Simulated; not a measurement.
## Generalised stacking fault on (110) of a KCl-RbCl solid solution (80 atoms): cost and accuracy of settings

Aim: see how far forces, energy, pressure and gap of generalised stacking fault on (110) of a KCl-RbCl solid solution (80 atoms) move when the settings change, and what each change costs. A setting counts as converged where the r.m.s. difference of forces stays under 1 % of the r.m.s. force.

Calculated with an electronic-structure code; Kohn-Sham DFT, PBE, PAW (set soft_2), plane waves.

### 1. The structure

The cell holds 80 atoms: 13 Rb, 40 Cl and 27 K. Its edges and angles: a = 7.339 Å, b = 10.379 Å, c = 26.077 Å, α = 90.0°, β = 87.3°, γ = 90.0°. It derives from KCl and RbCl. CsCl-type KCl lattice (a = 3.6697 Å, the value set for the mixture), cell with z along [110], 2 x 2 x 5 periods; the third cell vector is tilted by 0.333 of [001] and lengthened by 0.1 Å, so the cell holds one fault; displaced by a Gaussian of 0.01 Å; 13 of 40 K sites given to Rb at random (lattice constant by Vegard's rule between KCl and RbCl).

Limits known from the start: The host structure and its lattice constant were typed by rule, without a check against the phase diagram.

### 2. Plane-wave single point

The first run fixes the reference, at a cutoff of 420 eV.

input.yaml reads:

```yaml
crystal:
  lattice:
    - [7.3394, 0.0, 0.0]
    - [0.0, 10.37948, 0.0]
    - [1.22326, 0.0, 26.0487]
  atoms:
    - { symbol: Rb, position: [0.83321, 0.00092, 0.99566] }
    - { symbol: Cl, position: [0.23284, 0.00062, 0.09925] }
    - { symbol: K, position: [0.33459, 0.99894, 0.99608] }
    - { symbol: Cl, position: [0.73479, 0.9991, 0.09992] }
    - { symbol: K, position: [0.83167, 0.49869, 0.99572] }
    - { symbol: Cl, position: [0.23493, 0.49817, 0.09923] }
    - { symbol: K, position: [0.33149, 0.49943, 0.99551] }
    - { symbol: Cl, position: [0.73642, 0.49891, 0.09929] }
    - { symbol: K, position: [0.98494, 0.25071, 0.09866] }
    - { symbol: Cl, position: [0.21809, 0.24935, 0.19882] }
    - { symbol: Rb, position: [0.48347, 0.24975, 0.0991] }
    - { symbol: Cl, position: [0.71842, 0.24953, 0.19853] }
    - { symbol: K, position: [0.96886, 0.99888, 0.19899] }
    - { symbol: Cl, position: [0.20095, 0.00132, 0.29812] }
    - { symbol: Rb, position: [0.46667, 0.00078, 0.19902] }
    - { symbol: Cl, position: [0.70063, 0.99887, 0.29884] }
    - { symbol: K, position: [0.98208, 0.74814, 0.09963] }
    - { symbol: Cl, position: [0.2158, 0.75033, 0.19914] }
    - { symbol: K, position: [0.48493, 0.75142, 0.09866] }
    - { symbol: Cl, position: [0.71802, 0.74958, 0.1989] }
    - { symbol: K, position: [0.9666, 0.50196, 0.19937] }
    - { symbol: Cl, position: [0.20003, 0.49997, 0.29846] }
    - { symbol: K, position: [0.46685, 0.50155, 0.19845] }
    - { symbol: Cl, position: [0.70101, 0.49973, 0.29901] }
    - { symbol: K, position: [0.94861, 0.24855, 0.29879] }
    - { symbol: Cl, position: [0.18308, 0.25023, 0.39814] }
    - { symbol: K, position: [0.4515, 0.24952, 0.29866] }
    - { symbol: Cl, position: [0.68126, 0.25172, 0.39778] }
    - { symbol: Rb, position: [0.93098, 0.99859, 0.39799] }
    - { symbol: Cl, position: [0.16681, 0.00269, 0.49788] }
    - { symbol: Rb, position: [0.43056, 0.00218, 0.39826] }
    - { symbol: Cl, position: [0.66738, 0.99894, 0.49801] }
    - { symbol: K, position: [0.95022, 0.74991, 0.29759] }
    - { symbol: Cl, position: [0.18191, 0.75149, 0.3978] }
    - { symbol: Rb, position: [0.45027, 0.75012, 0.2985] }
    - { symbol: Cl, position: [0.68394, 0.7496, 0.39834] }
    - { symbol: K, position: [0.93425, 0.50076, 0.39757] }
    - { symbol: Cl, position: [0.16441, 0.49905, 0.49769] }
    - { symbol: K, position: [0.43446, 0.49924, 0.39807] }
    - { symbol: Cl, position: [0.66622, 0.50026, 0.49752] }
    - { symbol: Rb, position: [0.91734, 0.24981, 0.49807] }
    - { symbol: Cl, position: [0.14908, 0.24918, 0.5978] }
    - { symbol: K, position: [0.41776, 0.25017, 0.49754] }
    - { symbol: Cl, position: [0.65147, 0.24835, 0.59776] }
    - { symbol: K, position: [0.90123, 0.99892, 0.59714] }
    - { symbol: Cl, position: [0.13551, 0.99979, 0.6969] }
    - { symbol: K, position: [0.40386, 0.99889, 0.59774] }
    - { symbol: Cl, position: [0.63214, 0.00089, 0.6967] }
    - { symbol: K, position: [0.9188, 0.75044, 0.49765] }
    - { symbol: Cl, position: [0.14997, 0.74896, 0.59783] }
    - { symbol: K, position: [0.41969, 0.75048, 0.49779] }
    - { symbol: Cl, position: [0.64975, 0.74877, 0.59786] }
    - { symbol: K, position: [0.90017, 0.49884, 0.59711] }
    - { symbol: Cl, position: [0.13356, 0.4991, 0.69631] }
    - { symbol: Rb, position: [0.40059, 0.49942, 0.59705] }
    - { symbol: Cl, position: [0.63301, 0.50057, 0.69699] }
    - { symbol: Rb, position: [0.88446, 0.25001, 0.69702] }
    - { symbol: Cl, position: [0.11534, 0.24898, 0.79682] }
    - { symbol: K, position: [0.38366, 0.24964, 0.69698] }
    - { symbol: Cl, position: [0.61852, 0.25107, 0.79683] }
    - { symbol: K, position: [0.86842, 0.00029, 0.79629] }
    - { symbol: Cl, position: [0.09986, 0.9996, 0.89657] }
    - { symbol: K, position: [0.36854, 0.00109, 0.79594] }
    - { symbol: Cl, position: [0.60142, 0.00119, 0.896] }
    - { symbol: Rb, position: [0.88192, 0.74889, 0.69675] }
    - { symbol: Cl, position: [0.11416, 0.74988, 0.79577] }
    - { symbol: K, position: [0.38595, 0.74961, 0.69764] }
    - { symbol: Cl, position: [0.61764, 0.74917, 0.79655] }
    - { symbol: Rb, position: [0.86629, 0.50013, 0.79658] }
    - { symbol: Cl, position: [0.10243, 0.50137, 0.89549] }
    - { symbol: Rb, position: [0.3688, 0.50019, 0.79643] }
    - { symbol: Cl, position: [0.60266, 0.49923, 0.89666] }
    - { symbol: K, position: [0.8489, 0.24854, 0.89646] }
    - { symbol: Cl, position: [0.08497, 0.24951, 0.99587] }
    - { symbol: K, position: [0.35169, 0.24925, 0.89615] }
    - { symbol: Cl, position: [0.58316, 0.2492, 0.99604] }
    - { symbol: K, position: [0.85165, 0.74971, 0.89558] }
    - { symbol: Cl, position: [0.08304, 0.74949, 0.99572] }
    - { symbol: Rb, position: [0.35222, 0.75033, 0.89632] }
    - { symbol: Cl, position: [0.58634, 0.75161, 0.99571] }
kpoints:
  mp_grid: { grid: [2, 1, 1] }
hamiltonian:
  xc: pbe
scf:
  occupations: { method: fermi_dirac, width: 0.025 }
output:
  forces: true
  stress: true
  populations: true
  dos:
    method: { smearing: { sigma: 0.1 } }
    de: 0.1
    projected: { site_lists: { Cl: [Cl], K: [K], Rb: [Rb] } }
  eigenvalues: true
  write_density: true
  write_potential: true
  volumetric_format: npy
```

Launch:

```
dft run input.yaml --threads 8 --pin off --max-ram 15872MiB --backend cpu --events-out ev --progress --plain --runs-dir out
```

Numbers of over 12 decimals in the logs are rounded to 6 here.

Output:

```text
Engine: dft, aarch64-unknown-linux-gnu
Pseudopotentials: kind: paw
Pseudopotential: Rb, paw, valence charge 9, recommended cutoff 420 eV (normal), Rb.paw
Pseudopotential: Cl, paw, valence charge 7, recommended cutoff 420 eV (normal), Cl.paw
Pseudopotential: K, paw, valence charge 9, recommended cutoff 420 eV (normal), K.paw
[... 5 lines on functional and potentials left out ...]
Crystal: 80 atoms, lattice volume = 1984.368 Å³
Basis set: ecut = 420 eV, 38785 PW (Γ), exchange–correlation on 100×144×360 points (8 copies of the dense FFT grid, shifted against one another)
Bands: 400, of which v1, the nominal top of the filled ones, is band 320 counted from 1 (319 counted from 0)
Symmetry: 1 space group operations
Space group: P1 (ITA 1), of the structure as read, at distance tolerance 1.3e-4 Å
k-points: 2
[... 7 lines on functional and potentials left out ...]
Initial density: superposition of atomic densities (neutral atoms: chi_scale 0, normalization atom), corrected by the library's trained network
Initial wavefunctions: pseudopotential atomic-orbital guess
Functional: x = pbe(κ = 0.804, μ = 0.219515), c = pbe(β = 0.066725)
SCF iter   1: F=—  HF=-127320.646316 eV  |F-HF|=—  |Δ(HF+E_count)|=         —  Δρ=4.09e-4  dr2=7.17e-3  ethr=1.77e-3  ⟨swp⟩=12.0  Hψ=4860  notcnv=0  defer=24
preconditioner: auto → Resta (q_TF=auto, 2.259 Å⁻¹)  ε∞=2.9  [insulator: Δε(μ)=5.537 eV  Ē_g=14.320 eV  σ=0.025 eV  W_gap=1.00  n_scr=398 (ndim 8)  ℏωp=19.7 eV  f_vac=0.002  D(μ)=0.00/eV (n_scr^D=0)  ε∞_Penn≈2.9]
SCF iter   2: F=—  HF=-127320.622211 eV  |F-HF|=—  |Δ(HF+E_count)|=   2.41e-2  Δρ=2.02e-4  dr2=1.76e-3  ethr=1.12e-6  ⟨swp⟩=4.0  Hψ=1702  notcnv=0  defer=80
SCF iter   3: F=—  HF=-127320.621682 eV  |F-HF|=—  |Δ(HF+E_count)|=   5.30e-4  Δρ=8.40e-5  dr2=1.76e-4  ethr=2.76e-7  ⟨swp⟩=2.0  Hψ=1283  notcnv=0  defer=80
SCF iter   4: F=—  HF=-127320.621625 eV  |F-HF|=—  |Δ(HF+E_count)|=   5.62e-5  Δρ=3.18e-5  dr2=2.49e-5  ethr=2.75e-8  ⟨swp⟩=3.0  Hψ=1188  notcnv=0  defer=80
SCF iter   5: F=—  HF=-127320.620461 eV  |F-HF|=—  |Δ(HF+E_count)|=   1.16e-3  Δρ=5.82e-6  dr2=6.34e-7  ethr=3.89e-9  ⟨swp⟩=2.0  Hψ=1418  notcnv=0  defer=101
SCF iter   6: F=-127320.620462 eV  HF=-127320.620462 eV  |F-HF|=1.19e-8  |Δ(HF+E_count)|=   4.79e-7  Δρ=1.35e-6  dr2=4.62e-8  ethr=1.56e-11  ⟨swp⟩=17.5  Hψ=7248  notcnv=0
SCF 1 converged in 6 iterations: F = -127320.620462 eV  dr2 = 4.62e-8
  greatest PAW one-centre occupation: 0.988 electrons in one spin orbital (limit 2), on the K atom at site 8 (counted from 0), in its partial waves of l = 0
SCF converged after 6 iterations
Free energy (F): -127320.620462 eV
Harris-Foulkes:  -127320.620462 eV  (|F-HF|=1.19e-8)
Internal energy: -127320.620462 eV  (E = F + TS)
E sigma→0 (E₀):  -127320.620462 eV
Fermi energy:    6.439442 eV
--- Per-component energies (eV) ---
  E_band       = -3489.065990
  E_kinetic    = 15942.118753
  E_local      = -27198.731400  (includes V_loc(G=0)·N_el)
  E_nonlocal   = 3739.685123
  E_hartree    = 8192.420686
  E_xc         = -9710.607551
  E_vxc        = -11217.680363  (∫ρ·V_xc dr)
  E_paw        = -81520.496284  (= ΣΔE_a)
  E_vpaw       = -1139.298773  (= ΣTr[D̂ρ^β])
  E_aug_tail   = 0.003469  (compensation charges beyond the density's cutoff)
  E_ewald      = -36765.013257
  E_smearing   = -0.000000  (= −TS)
  E_closure    = -0.000000  (closes the sum)
  Σ components = -127320.620462   (vs F -127320.620462, Δ=0.00e0)
--- Forces (eV/Å), atoms counted from 1 ---
  atom   1  Rb     0.27819695    -0.02730020    -0.83202286
  atom   2  Cl    -0.31491303    -0.17135551     0.37725895
  atom   3  K      0.10379921     0.00553404    -0.61755098
  atom   4  Cl    -0.09326673    -0.11392626     0.85195630
  atom   5  K      0.16755215     0.02857336    -0.62667892
  atom   6  Cl    -0.22099661     0.20547077     0.50574097
  atom   7  K      0.13999037     0.02336462    -0.58934561
  atom   8  Cl    -0.09461145     0.14699585     0.50846244
  atom   9  K     -0.14828536    -0.01178971     0.70873135
  atom  10  Cl    -0.21878553     0.17127025     0.14870727
  atom  11  Rb    -0.24247139     0.00561847     0.99473125
  atom  12  Cl     0.17193793     0.15020983     0.15175665
  atom  13  K     -0.02923915     0.04815047    -0.01043190
  atom  14  Cl    -0.20004925     0.09074589    -0.08418357
[...]
atom  79  Rb    -0.02735433     0.02333320    -0.01830360
  atom  80  Cl     0.11234328    -0.16998176    -0.40046826
  max |Σ_I F_I| component: 3.96e-5 eV/Å
--- Stress (GPa, compression-positive) ---
        5.176406       0.007988      -0.323109
        0.007988       4.716080      -0.002201
       -0.323109      -0.002201       6.047453
  P = ⅓ Tr σ = 5.3133 GPa (53.133 kbar)
--- Band table (eV) ---
  k-point 0: bands = ["-24.1659", "-24.1621", "-24.1606", "-24.1569", [... 384 levels ...], "12.0724", "12.0837", "12.0898", "12.1593", "12.1818", "12.2094", "12.2526", "12.2586", "12.2754", "12.2803", "12.2993", "12.3231"]
  k-point 1: bands = ["-24.1652", "-24.1599", "-24.1589", "-24.1518", [... 384 levels ...], "12.1025", "12.1364", "12.1830", "12.1864", "12.1997", "12.2345", "12.2581", "12.2704", "12.2846", "12.3070", "12.3295", "12.3386"]
--- Löwdin populations: 80 sites ---
  site symbol       q [e]
     0     Rb      8.1939
     1     Cl      7.6983
     2      K      8.2482
[...]
79     Cl      7.6988
  spilling = 0.004371 (of n_electrons = 640.000000)
```

The job ended after 39 s (8 threads of Arm Neoverse V2, shared host; peak memory 6.8 GiB).

In the SCF lines HF is the Harris–Foulkes energy and dr2 the Hartree energy of the density residual, in eV; the loop may stop once dr2 is under the threshold and the program's other checks hold. Hψ counts applications of the Hamiltonian.

The run gave:

```
free energy                                      : -127320.6205 eV
free energy per atom                             : -1591.5078 eV/atom
SCF cycles                                       : 6
pressure                                         : 5.313 GPa
r.m.s. force component                           : 0.2044 eV/Å
longest force                                    : 1.163 eV/Å
Fermi energy                                     : 6.439 eV
gap (highest filled to lowest empty level) : 5.538 eV
spilling of the projection                       : 0.004371
```

The r.m.s. force component of 0.20 eV/Å and the pressure of 5.3 GPa set the scale for the differences below.

### 3. Cutoff 600 eV

The basis is enlarged, to see how much basis error the reference still holds. It goes from 420 to 600 eV.

input.yaml, the sections that differ from step 2:

```yaml
output:
  forces: true
  stress: true
  populations: true
  dos:
    method: { smearing: { sigma: 0.15 } }
    de: 0.1
    projected: { site_lists: { Cl: [Cl], K: [K], Rb: [Rb] } }
  eigenvalues: true
basis:
  ecutwfc: "600 eV"
# crystal, kpoints, hamiltonian, scf: as in step 2
```

Output:

```text
[...]
Crystal: 80 atoms, lattice volume = 1984.368 Å³
Basis set: ecut = 600 eV, 66291 PW (Γ), exchange–correlation on 120×180×432 points (8 copies of the dense FFT grid, shifted against one another)
Bands: 400, of which v1, the nominal top of the filled ones, is band 320 counted from 1 (319 counted from 0)
Symmetry: 1 space group operations
[...]
k-points: 2
[...]
SCF iter   1: F=—  HF=-127320.648670 eV  |F-HF|=—  |Δ(HF+E_count)|=         —  Δρ=4.20e-4  dr2=7.18e-3  ethr=1.77e-3  ⟨swp⟩=12.5  Hψ=4887  notcnv=0  defer=34
[...]
SCF iter   5: F=—  HF=-127320.626717 eV  |F-HF|=—  |Δ(HF+E_count)|=   1.74e-3  Δρ=5.94e-6  dr2=6.84e-7  ethr=3.97e-9  ⟨swp⟩=2.0  Hψ=1269  notcnv=0  defer=108
SCF iter   6: F=-127320.626717 eV  HF=-127320.626717 eV  |F-HF|=6.53e-9  |Δ(HF+E_count)|=   3.92e-7  Δρ=1.27e-6  dr2=3.86e-8  ethr=1.56e-11  ⟨swp⟩=14.0  Hψ=4810  notcnv=0
SCF 1 converged in 6 iterations: F = -127320.626717 eV  dr2 = 3.86e-8
[...]
SCF converged after 6 iterations
Free energy (F): -127320.626717 eV
[...]
Internal energy: -127320.626717 eV  (E = F + TS)
E sigma→0 (E₀):  -127320.626717 eV
Fermi energy:    6.439314 eV
[...]
Σ components = -127320.626717   (vs F -127320.626717, Δ=0.00e0)
--- Forces (eV/Å), atoms counted from 1 ---
  atom   1  Rb     0.27817398    -0.02729504    -0.83196739
  atom   2  Cl    -0.31493970    -0.17136658     0.37725666
  atom   3  K      0.10382512     0.00555035    -0.61757727
  atom   4  Cl    -0.09321709    -0.11393130     0.85189542
[...]
atom  80  Cl     0.11234147    -0.16999729    -0.40046759
  max |Σ_I F_I| component: 6.94e-5 eV/Å
--- Stress (GPa, compression-positive) ---
        5.175883       0.007988      -0.323101
        0.007988       4.715553      -0.002199
       -0.323101      -0.002199       6.046848
  P = ⅓ Tr σ = 5.3128 GPa (53.128 kbar)
--- Band table (eV) ---
[...]
--- Löwdin populations: 80 sites ---
  site symbol       q [e]
     0     Rb      8.1939
     1     Cl      7.6984
     2      K      8.2481
[...]
79     Cl      7.6988
  spilling = 0.004372 (of n_electrons = 640.000000)
```

Run time: 57 s. Hardware: 8 threads; peak memory 11 GiB.

Forces differ from the reference by 0.019 meV/Å r.m.s., 0.0093 % of their size, well within a tolerance of 1 %; the energy by -0.078 meV/atom. It took 57 s and 6 cycles; the reference's time can't be set against it, since the two runs asked for unlike analyses.

### 4. Cutoff 500 eV

A higher cutoff tests whether the basis of the reference is converged. It goes from 420 to 500 eV.

input.yaml, the sections that differ from step 3:

```yaml
output:
  forces: true
  stress: true
  populations: intrinsic
  dos:
    method: { smearing: { sigma: 0.08 } }
    de: 0.1
    projected: { site_lists: { Cl: [Cl], K: [K], Rb: [Rb] } }
  eigenvalues: true
basis:
  ecutwfc: "500 eV"
# crystal, kpoints, hamiltonian, scf: as in step 3
```

Output:

```text
[...]
Crystal: 80 atoms, lattice volume = 1984.368 Å³
Basis set: ecut = 500 eV, 50375 PW (Γ), exchange–correlation on 108×160×384 points (8 copies of the dense FFT grid, shifted against one another)
Bands: 400, of which v1, the nominal top of the filled ones, is band 320 counted from 1 (319 counted from 0)
Symmetry: 1 space group operations
[...]
k-points: 2
[...]
SCF iter   1: F=—  HF=-127320.648801 eV  |F-HF|=—  |Δ(HF+E_count)|=         —  Δρ=4.17e-4  dr2=7.06e-3  ethr=1.77e-3  ⟨swp⟩=12.5  Hψ=4999  notcnv=0  defer=22
[...]
SCF iter   5: F=—  HF=-127320.624654 eV  |F-HF|=—  |Δ(HF+E_count)|=   6.41e-4  Δρ=5.59e-6  dr2=6.59e-7  ethr=3.45e-9  ⟨swp⟩=2.0  Hψ=1359  notcnv=0  defer=97
SCF iter   6: F=-127320.624654 eV  HF=-127320.624654 eV  |F-HF|=7.48e-9  |Δ(HF+E_count)|=   3.96e-7  Δρ=1.31e-6  dr2=4.07e-8  ethr=1.56e-11  ⟨swp⟩=13.5  Hψ=4818  notcnv=0
SCF 1 converged in 6 iterations: F = -127320.624654 eV  dr2 = 4.07e-8
[...]
SCF converged after 6 iterations
Free energy (F): -127320.624654 eV
[...]
Internal energy: -127320.624654 eV  (E = F + TS)
E sigma→0 (E₀):  -127320.624654 eV
Fermi energy:    6.439339 eV
[...]
Σ components = -127320.624654   (vs F -127320.624654, Δ=0.00e0)
--- Forces (eV/Å), atoms counted from 1 ---
  atom   1  Rb     0.27818415    -0.02729083    -0.83198585
  atom   2  Cl    -0.31493448    -0.17137060     0.37728212
  atom   3  K      0.10379692     0.00553237    -0.61761815
  atom   4  Cl    -0.09323185    -0.11393710     0.85191938
[...]
atom  80  Cl     0.11234999    -0.16999306    -0.40048358
  max |Σ_I F_I| component: 6.07e-5 eV/Å
--- Stress (GPa, compression-positive) ---
        5.175843       0.007988      -0.323104
        0.007988       4.715527      -0.002199
       -0.323104      -0.002199       6.046831
  P = ⅓ Tr σ = 5.3127 GPa (53.127 kbar)
--- Band table (eV) ---
[...]
--- intrinsic populations: 80 sites ---
  site symbol       q [e]
     0     Rb      8.1956
     1     Cl      7.7728
     2      K      8.2407
[...]
79     Cl      7.7730
  spilling = 0.000000 (of n_electrons = 640.000000)
```

It took 46 s on 8 threads; peak memory 8.6 GiB.

Forces differ from the reference by 0.019 meV/Å r.m.s., 0.0094 % of their size, well within a tolerance of 1 %; the energy by -0.052 meV/atom.

[end of part 1 of 2]

[Logs are printed without paths, hosts, clocks, repeated set-up lines and the standing remarks that a program may print on its own settings, such as how far it seeks lower states.]

[Hosts, paths, dates, database ids (printed as entryN), source tags and the programs' standing remarks are cut or masked in the printed files.]
